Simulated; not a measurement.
# What other settings do to the phonons of (CaO)3(YN)1 [001] superlattice, started as rocksalt type

Wanted: the effect of changed and faulty phonon settings on (CaO)3(YN)1 [001] superlattice, started as rocksalt type.

Main program and level: unnamed code; DFT PBEsol, scalar-relativistic, plane waves, PAW.

The structure was built from a prototype and need not be the compound's stable phase.

**1. Set-up**

The structure is tetragonal, space group P4/mmm (No. 123). Conventional cell: a = 3.390 Å, b = 3.390 Å, c = 9.592 Å, α = 90.00°, β = 90.00°, γ = 90.00°. Nearest to Ca lie 5 O at 2.38 to 2.40 Å and 1 N at 2.42 Å. Nearest to Ca lie 6 O at 2.40 Å. Nearest to N lie 4 Y at 2.40 Å and 2 Ca at 2.42 Å. Nearest to O lie 1 Y at 2.39 Å and 5 Ca at 2.40 Å. Nearest to O lie 6 Ca at 2.38 to 2.40 Å. Nearest to Y lie 2 O at 2.39 Å and 4 N at 2.40 Å. Farther neighbours and most contacts between anions are not listed.

As a file:

```cif
data_structure
_symmetry_space_group_name_H-M 'P 1'
_symmetry_Int_Tables_number 1
_cell_length_a 3.3901
_cell_length_b 3.3901
_cell_length_c 9.5923
_cell_angle_alpha 90.000
_cell_angle_beta 90.000
_cell_angle_gamma 90.000
_cell_volume 110.24
loop_
_atom_site_label
_atom_site_type_symbol
_atom_site_fract_x
_atom_site_fract_y
_atom_site_fract_z
_atom_site_occupancy
Ca1 Ca 0.00000 0.00000 0.00208 1
Ca2 Ca 0.50000 0.50000 0.25000 1
Ca3 Ca 0.00000 0.00000 0.49792 1
N4 N 0.00000 0.00000 0.75000 1
O5 O 0.50000 0.50000 0.99937 1
O6 O 0.00000 0.00000 0.25000 1
O7 O 0.50000 0.50000 0.50063 1
Y8 Y 0.50000 0.50000 0.75000 1
```

**2. Modes at Γ**

The cell comes from relaxations at this level that are not shown. The zone centre is the only wavevector solved here; it holds the modes that light can see, as far as symmetry allows. The response to a homogeneous field gives the Born charges and the dielectric tensor, and its change with displacement the Raman tensors.

Input file input.yaml:

```yaml
crystal:
  lattice:
    - [2.3971304646, 2.3971304646, 0.0]
    - [-2.3971304646, 2.3971304646, 0.0]
    - [0.0, 0.0, 9.5923035021]
  atoms:
    - { symbol: Ca, position: [0.0, 0.0, 0.0020772059] }
    - { symbol: Ca, position: [0.5, 0.5, 0.25] }
    - { symbol: Ca, position: [0.0, 0.0, 0.4979227941] }
    - { symbol: "N", position: [0.0, 0.0, 0.75] }
    - { symbol: O, position: [0.5, 0.5, -0.0006321129] }
    - { symbol: O, position: [0.0, 0.0, 0.25] }
    - { symbol: O, position: [0.5, 0.5, 0.5006321129] }
    - { symbol: "Y", position: [0.5, 0.5, 0.75] }
kpoints:
  mp_grid: { grid: [8, 8, 4] }
hamiltonian:
  xc: pbesol
scf:
  occupations: { method: fixed }
output:
  eigenvalues: true
phonons:
  method: dfpt
  dielectric: true
  rigid_motions: translations
  raman: true
```

The run is started by

```console
dft run input.yaml --threads 8 --pin off --max-ram 14336MiB --backend cpu --events-out ev --progress --plain --runs-dir out
```

Numbers of over 12 decimals in the logs are rounded to 6 here.

The log of the run:

```text
Engine: dft, aarch64-unknown-linux-gnu
Pseudopotentials: kind: paw
Pseudopotential: Ca, paw, valence charge 10, recommended cutoff 420 eV (normal), Ca.paw
Pseudopotential: N, paw, valence charge 5, recommended cutoff 420 eV (normal), N.paw
Pseudopotential: O, paw, valence charge 6, recommended cutoff 420 eV (normal), O.paw
Pseudopotential: Y, paw, valence charge 11, recommended cutoff 420 eV (normal), Y.paw
Functional definition: PBEsol
  exchange = pbesol_x
  correlation = pbesol_c
Crystal: 8 atoms, lattice volume = 110.239 Å³
Basis set: ecut = 420 eV, 2117 PW (Γ), exchange–correlation on 48×48×144 points (8 copies of the dense FFT grid, shifted against one another)
Bands: 40, of which v1, the nominal top of the filled ones, is band 32 counted from 1 (31 counted from 0)
Symmetry: 16 space group operations
k-points: 78 of 256 (irreducible under 2 space group operations, time reversal used)
Non-local potential: Ca, projectors of the file, l = 0: 3, l = 1: 2, l = 2: 2
Non-local potential: N, projectors of the file, l = 0: 2, l = 1: 2, l = 2: 1
Non-local potential: O, projectors of the file, l = 0: 2, l = 1: 2, l = 2: 1
Non-local potential: Y, projectors of the file, l = 0: 3, l = 1: 2, l = 2: 2, l = 3: 1
PAW form: soft (Blöchl's): semilocal exchange-correlation on the pseudo side does not see the compensation charge
PAW frozen core: Ca, regenerated for the run's functional, and the local potential with it (the file was generated under x = pbe(κ = 0.804, μ = 0.219515), c = pbe(β = 0.066725))
PAW frozen core: N, regenerated for the run's functional, and the local potential with it (the file was generated under x = pbe(κ = 0.804, μ = 0.219515), c = pbe(β = 0.066725))
PAW frozen core: O, regenerated for the run's functional, and the local potential with it (the file was generated under x = pbe(κ = 0.804, μ = 0.219515), c = pbe(β = 0.066725))
PAW frozen core: Y, regenerated for the run's functional, and the local potential with it (the file was generated under x = pbe(κ = 0.804, μ = 0.219515), c = pbe(β = 0.066725))
PAW one-centre angular grid: Ca, 110 points (default); XC on 64 Gauss nodes
PAW one-centre angular grid: N, 110 points (default); XC on 64 Gauss nodes
PAW one-centre angular grid: O, 110 points (default); XC on 64 Gauss nodes
PAW one-centre angular grid: Y, 590 points (default); XC on 64 Gauss nodes
Initial density: superposition of atomic densities (neutral atoms: chi_scale 0, normalization atom), corrected by the library's trained network
Initial wavefunctions: pseudopotential atomic-orbital guess
Functional: x = pbesol(κ = 0.804, μ = 0.123457), c = pbesol(β = 0.046)
SCF iter   1: F=—  HF=-11251.413797 eV  |F-HF|=—  |Δ(HF+E_count)|=         —  Δρ=1.49e-2  dr2=2.47e-1  ethr=1.77e-3  ⟨swp⟩=4.5  Hψ=12184  notcnv=0  defer=411
preconditioner: auto → Resta (q_TF=auto, 2.492 Å⁻¹)  ε∞=3.5  [insulator: Δε(μ)=0.635 eV  Ē_g=16.606 eV  n_scr=26 (ndim 8)  ℏωp=26.5 eV  f_vac=0.000  ε∞_Penn≈3.5]
SCF iter   2: F=—  HF=-11251.360791 eV  |F-HF|=—  |Δ(HF+E_count)|=   5.30e-2  Δρ=5.26e-3  dr2=2.27e-2  ethr=3.86e-4  ⟨swp⟩=2.0  Hψ=4957  notcnv=0  defer=455
SCF iter   3: F=—  HF=-11251.355590 eV  |F-HF|=—  |Δ(HF+E_count)|=   5.20e-3  Δρ=1.36e-3  dr2=2.26e-3  ethr=3.55e-5  ⟨swp⟩=2.1  Hψ=4261  notcnv=0  defer=466
SCF iter   4: F=—  HF=-11251.355146 eV  |F-HF|=—  |Δ(HF+E_count)|=   4.44e-4  Δρ=2.59e-4  dr2=5.78e-5  ethr=3.53e-6  ⟨swp⟩=2.7  Hψ=5148  notcnv=0  defer=468
SCF iter   5: F=—  HF=-11251.355161 eV  |F-HF|=—  |Δ(HF+E_count)|=   1.47e-5  Δρ=4.96e-5  dr2=2.90e-6  ethr=9.03e-8  ⟨swp⟩=2.0  Hψ=5308  notcnv=0  defer=374
SCF iter   6: F=—  HF=-11251.355161 eV  |F-HF|=—  |Δ(HF+E_count)|=   2.15e-7  Δρ=1.47e-5  dr2=2.06e-7  ethr=4.53e-9  ⟨swp⟩=2.0  Hψ=4289  notcnv=0  defer=285
SCF iter   7: F=—  HF=-11251.355161 eV  |F-HF|=—  |Δ(HF+E_count)|=   1.38e-7  Δρ=1.82e-5  dr2=3.17e-7  ethr=3.22e-10  ⟨swp⟩=2.0  Hψ=4142  notcnv=0  defer=285
SCF iter   8: F=—  HF=-11251.355161 eV  |F-HF|=—  |Δ(HF+E_count)|=   6.27e-8  Δρ=1.40e-6  dr2=1.79e-9  ethr=3.22e-10  ⟨swp⟩=2.0  Hψ=4142  notcnv=0  defer=285
SCF iter   9: F=—  HF=-11251.355161 eV  |F-HF|=—  |Δ(HF+E_count)|=  4.91e-11  Δρ=3.13e-7  dr2=1.07e-10  ethr=2.79e-12  ⟨swp⟩=2.0  Hψ=4660  notcnv=0  defer=285
SCF iter  10: F=-11251.355161 eV  HF=-11251.355161 eV  |F-HF|=2.00e-11  |Δ(HF+E_count)|=  1.27e-11  Δρ=1.81e-7  dr2=3.29e-11  ethr=1.00e-12  ⟨swp⟩=15.7  Hψ=21425  notcnv=0
SCF 1 converged in 10 iterations: F = -11251.355161 eV  dr2 = 3.29e-11
  greatest PAW one-centre occupation: 0.996 electrons in one spin orbital (limit 2), on the Ca atom at site 2 (counted from 0), in its partial waves of l = 0
DFPT response loops at Γ: preconditioner auto → Resta (q_TF=auto, 2.492 Å⁻¹)  ε∞=8.3 (no band partly filled); β = 1.00, the filter's whole step (`scf.mixing.beta` (0.50) is not read by the response loops at its default; to damp them type it under 1.00, their step now; it binds the ground state too); Broyden in place of MSR1
── the response to a field inside a basis, on 12×12×4 k-points: an SCF that follows is theirs, and a resumed run solves both again ──
Bands: 33, of which v1, the nominal top of the filled ones, is band 32 counted from 1 (31 counted from 0)
k-points: 42
Initial density: handed on by an earlier stage of this run
Initial wavefunctions: pseudopotential atomic-orbital guess (no wavefunctions were taken with the density)
Eigensolver: Dense (42 Hₖ)
SCF iter   1: F=—  HF=-11251.284585 eV  |F-HF|=—  |Δ(HF+E_count)|=         —  Δρ=4.13e-4  dr2=7.09e-5  ethr=1.00e-1
preconditioner: auto → Resta (q_TF=auto, 2.492 Å⁻¹)  ε∞=4.2  [insulator: Δε(μ)=0.933 eV  Ē_g=14.892 eV  n_scr=26 (ndim 8)  ℏωp=26.5 eV  f_vac=0.000  ε∞_Penn≈4.2]
SCF iter   2: F=—  HF=-11251.284590 eV  |F-HF|=—  |Δ(HF+E_count)|=   4.82e-6  Δρ=1.90e-4  dr2=2.13e-5  ethr=1.11e-7
SCF iter   3: F=—  HF=-11251.284592 eV  |F-HF|=—  |Δ(HF+E_count)|=   2.66e-6  Δρ=1.04e-4  dr2=4.50e-6  ethr=3.32e-8
SCF iter   4: F=—  HF=-11251.284594 eV  |F-HF|=—  |Δ(HF+E_count)|=   1.53e-6  Δρ=9.45e-6  dr2=5.80e-8  ethr=7.03e-9
SCF iter   5: F=—  HF=-11251.284594 eV  |F-HF|=—  |Δ(HF+E_count)|=   4.11e-8  Δρ=6.53e-6  dr2=4.95e-8  ethr=9.07e-11
SCF iter   6: F=—  HF=-11251.284594 eV  |F-HF|=—  |Δ(HF+E_count)|=   8.08e-9  Δρ=1.13e-6  dr2=1.07e-9  ethr=7.74e-11
SCF iter   7: F=-11251.284594 eV  HF=-11251.284594 eV  |F-HF|=3.82e-11  |Δ(HF+E_count)|=  6.31e-10  Δρ=2.33e-7  dr2=4.11e-11  ethr=1.67e-12
SCF 1 converged in 7 iterations: F = -11251.284594 eV  dr2 = 4.11e-11
[...]
-0.000000     6.072847    -0.000000
       -0.000000    -0.000000     4.607536
  ε⁰ (static dielectric tensor: ions relaxed, cell fixed):
       36.799629    -0.000000     0.000000
       -0.000000    36.799629    -0.000000
        0.000000    -0.000000    21.269297
  ε⁰ − ε∞ (ionic part):
       30.726781    -0.000000     0.000000
       -0.000000    30.726781    -0.000000
        0.000000    -0.000000    16.661761
  softest optical mode at Γ: 127.65 cm⁻¹; the repairs (sum rule, projections) moved no ω² at Γ by more than (4.40 cm⁻¹)²
  Born effective charges Z* (e; rows j = field, columns β = displacement):
    site 0:
         2.32436   -0.00000   -0.00000
        -0.00000    2.32436    0.00000
        -0.00000    0.00000    2.49551
    site 1:
         2.36505   -0.00000   -0.00000
        -0.00000    2.36505    0.00000
        -0.00000    0.00000    2.81597
    site 2:
         2.32436   -0.00000   -0.00000
        -0.00000    2.32436    0.00000
        -0.00000    0.00000    2.49551
    site 3:
        -4.67960    0.00000    0.00000
         0.00000   -4.67960   -0.00000
         0.00000    0.00000   -2.37874
    site 4:
        -2.31785   -0.00000   -0.00000
        -0.00000   -2.31785   -0.00000
        -0.00000   -0.00000   -2.74659
    site 5:
        -2.40458    0.00000    0.00000
         0.00000   -2.40458    0.00000
         0.00000   -0.00000   -2.76449
    site 6:
        -2.31785    0.00000    0.00000
         0.00000   -2.31785   -0.00000
         0.00000    0.00000   -2.74659
    site 7:
         4.70612   -0.00000   -0.00000
        -0.00000    4.70612    0.00000
        -0.00000    0.00000    2.82941
  Z* charge neutrality: 1.371e-2 e pre-enforcement
  solved inside a basis spanned on kpoints, on 12×12×4 k-points transformed towards the longest dipole, which do not settle them: ε∞ is read to err by 2.0e-1, Z* by 5.7e-1 e (field_mesh: kpoints solves on kpoints); Z* is corrected for what the basis lacks
  Raman tensors (in the event stream and the table raman_tensors.tsv): an entry may err by 2.6e0 Å², one of the second-order susceptibility by 1.4e-17 pm/V (basis, points and sum rule); their sum over the sites missed zero by 8.882e-16 Å² ahead of its enforcement
  optical modes at Γ without the LO–TO term, one row a degenerate level:
      ω (cm⁻¹)  modes    IR ((D/Å)²/amu)  static Raman (Å⁴/amu)  depolarisation
        127.65      2             4.7946                 0.0000               —
        153.36      2             0.0000                 0.3939           0.750
        189.51      2            21.3379                 0.0000               —
        201.16      1             3.3281                 0.0000               —
        224.20      2            96.4776                 0.0000               —
        242.65      1            34.4519                 0.0000               —
        244.62      1             0.0000                27.9791           0.018
        266.51      2            19.9024                 0.0000               —
        292.84      2             0.0000                 0.0016           0.750
        294.45      2             7.6637                 0.0000               —
        302.33      1            17.2905                 0.0000               —
        401.32      1             0.5847                 0.0000               —
        489.35      1             0.0000                71.4518           0.034
        504.39      1             0.2534                 0.0000               —
  optical modes at Γ + LO–TO along q̂ = [1.0000, 0.0000, 0.0000]:
      ω (cm⁻¹)  modes    IR ((D/Å)²/amu)  static Raman (Å⁴/amu)  depolarisation
        127.65      1             2.3973                 0.0000               —
        131.23      1             0.0344                 0.0000               —
        153.36      2             0.0000                 0.3939           0.750
        189.51      1            10.6689                 0.0000               —
        195.54      1             0.0423                 0.0000               —
        201.16      1             3.3281                 0.0000               —
        224.20      1            48.2388                 0.0000               —
        242.65      1            34.4519                 0.0000               —
        244.62      1             0.0000                27.9791           0.018
        259.50      1             0.1071                 0.0000               —
        266.51      1             9.9512                 0.0000               —
        291.27      1             0.0821                 0.0000               —
        292.84      2             0.0000                 0.0016           0.750
        294.45      1             3.8318                 0.0000               —
        302.33      1            17.2905                 0.0000               —
        401.32      1             0.5847                 0.0000               —
        489.35      1             0.0000                71.4518           0.034
        504.39      1             0.2534                 0.0000               —
        540.18      1            74.8222                 0.0000               —
  optical modes at Γ + LO–TO along q̂ = [0.0000, 1.0000, 0.0000]:
      ω (cm⁻¹)  modes    IR ((D/Å)²/amu)  static Raman (Å⁴/amu)  depolarisation
        127.65      1             2.3973                 0.0000               —
        131.23      1             0.0344                 0.0000               —
        153.36      2             0.0000                 0.3939           0.750
        189.51      1            10.6689                 0.0000               —
        195.54      1             0.0423                 0.0000               —
        201.16      1             3.3281                 0.0000               —
        224.20      1            48.2388                 0.0000               —
        242.65      1            34.4519                 0.0000               —
        244.62      1             0.0000                27.9791           0.018
        259.50      1             0.1071                 0.0000               —
        266.51      1             9.9512                 0.0000               —
        291.27      1             0.0821                 0.0000               —
        292.84      2             0.0000                 0.0016           0.750
        294.45      1             3.8318                 0.0000               —
        302.33      1            17.2905                 0.0000               —
        401.32      1             0.5847                 0.0000               —
        489.35      1             0.0000                71.4518           0.034
        504.39      1             0.2534                 0.0000               —
        540.18      1            74.8222                 0.0000               —
  optical modes at Γ + LO–TO along q̂ = [0.0000, 0.0000, 1.0000]:
      ω (cm⁻¹)  modes    IR ((D/Å)²/amu)  static Raman (Å⁴/amu)  depolarisation
        127.65      2             4.7946                 0.0000               —
        153.36      2             0.0000                 0.3939           0.750
        189.51      2            21.3379                 0.0000               —
        204.31      1             0.0263                 0.0000               —
        224.20      2            96.4776                 0.0000               —
        244.62      1             0.0000                27.9791           0.018
        266.51      2            19.9024                 0.0000               —
        282.44      1             0.2714                 0.0000               —
        292.84      2             0.0000                 0.0016           0.750
        294.45      2             7.6637                 0.0000               —
        399.41      1             0.2193                 0.0000               —
        489.35      1             0.0000                71.4518           0.034
        500.89      1             2.5511                 0.0000               —
        555.91      1            52.8404                 0.0000               —
[key lines of the parts left out:]
SCF converged after 10 iterations
Free energy (F): -11251.355161 eV
Fermi energy:    10.310124 eV
```

The job ended after 7.3 min (8 threads of Arm Neoverse N1, shared host; peak memory 3.4 GiB).

Numbers from this step:

| Quantity | Value |
| --- | --- |
| gap on the k-mesh | 0.8611 eV |
| volume per atom | 13.78 Å³ |
| sum-rule residual before enforcement | 3.14e-4 eV/Å² |
| miss of the charge sum rule | 0.01371 e |
| estimated error of the dielectric tensor | 0.1957 |
| estimated error of the Born charges | 0.5683 e |
| point group | 4/mmm |
| highest optical mode at the zone centre (no LO-TO term) | 504.4 cm⁻¹ |
| lowest optical zone-centre mode | 127.7 cm⁻¹ |
| mean high-frequency dielectric constant | 5.584 |
| largest Born charge (third of the trace) | 4.081 e |
| mean static dielectric constant | 31.62 |
| top of the zone-centre spectrum with the field | 555.9 cm⁻¹ |

Without the LO-TO term. Patterns of degenerate modes are one choice out of their space. The modes at Γ (shares of kinetic energy by element, %):

| mode | frequency (cm⁻¹) | symmetry | Ca % | N % | O % | Y % |
| --- | --- | --- | --- | --- | --- | --- |
| 1 | 0.0 | acoustic | 44 | 5 | 18 | 33 |
| 2 | 0.0 | acoustic | 44 | 5 | 18 | 33 |
| 3 | 0.0 | acoustic | 44 | 5 | 18 | 33 |
| 4 | 127.7 | Eu | 36 | 0 | 12 | 52 |
| 5 | 127.7 | Eu | 36 | 0 | 12 | 52 |
| 6 | 153.4 | Eg | 83 | 0 | 17 | 0 |
| 7 | 153.4 | Eg | 83 | 0 | 17 | 0 |
| 8 | 189.5 | Eu | 59 | 15 | 11 | 15 |
| 9 | 189.5 | Eu | 59 | 15 | 11 | 15 |
| 10 | 201.2 | A2u | 22 | 1 | 21 | 55 |
| 11 | 224.2 | Eu | 27 | 70 | 3 | 0 |
| 12 | 224.2 | Eu | 27 | 70 | 3 | 0 |
| 13 | 242.7 | A2u | 47 | 8 | 43 | 2 |
| 14 | 244.6 | A1g | 77 | 0 | 23 | 0 |
| 15 | 266.5 | Eu | 23 | 4 | 73 | 0 |
| 16 | 266.5 | Eu | 23 | 4 | 73 | 0 |
| 17 | 292.8 | Eg | 17 | 0 | 83 | 0 |
| 18 | 292.8 | Eg | 17 | 0 | 83 | 0 |
| 19 | 294.4 | Eu | 11 | 5 | 84 | 0 |
| 20 | 294.4 | Eu | 11 | 5 | 84 | 0 |
| 21 | 302.3 | A2u | 72 | 4 | 20 | 4 |
| 22 | 401.3 | A2u | 8 | 19 | 72 | 1 |
| 23 | 489.4 | A1g | 23 | 0 | 77 | 0 |
| 24 | 504.4 | A2u | 7 | 62 | 26 | 6 |

Displacements in mode 5 (127.7 cm⁻¹), the largest set to 1:
```
Ca1 -0.01 -0.18  0.00
Ca2 -0.06 -1.00  0.00
Ca3 -0.01 -0.18  0.00
N4   0.00  0.03  0.00
O5  -0.01 -0.17  0.00
O6  -0.05 -0.89  0.00
O7  -0.01 -0.17  0.00
Y8   0.05  0.83  0.00
```

Displacements in mode 14 (244.6 cm⁻¹), the largest set to 1:
```
Ca1  0.00  0.00 -1.00
Ca2  0.00  0.00  0.00
Ca3  0.00  0.00  1.00
N4   0.00  0.00  0.00
O5   0.00  0.00 -0.87
O6   0.00  0.00  0.00
O7   0.00  0.00  0.87
Y8   0.00  0.00  0.00
```

Before it was imposed, the acoustic sum rule was missed by 3.1e-4 eV/Å² and the charge sum rule by 0.014 e. Small misses are needed for a sound result but don't prove that mesh and cutoff are converged. The lowest optical mode is real, 128 cm⁻¹.

The log warns of the k mesh: “the force constants stand on the 8×8×4 k-mesh, whose period is 10.29 times the interband length at k = (0.0000, 0.0000, 0.0000), direct gap 0.861 eV, under 14: take them and everything formed from them as unconverged”.

(Part 1 of 2 ends here.)

[Logs are printed without paths, hosts, clocks, repeated set-up lines and the standing remarks that a program may print on its own settings, such as how far it seeks lower states.]

[Hosts, paths, dates, database ids (printed as entryN), source tags and the programs' standing remarks are cut or masked in the printed files.]
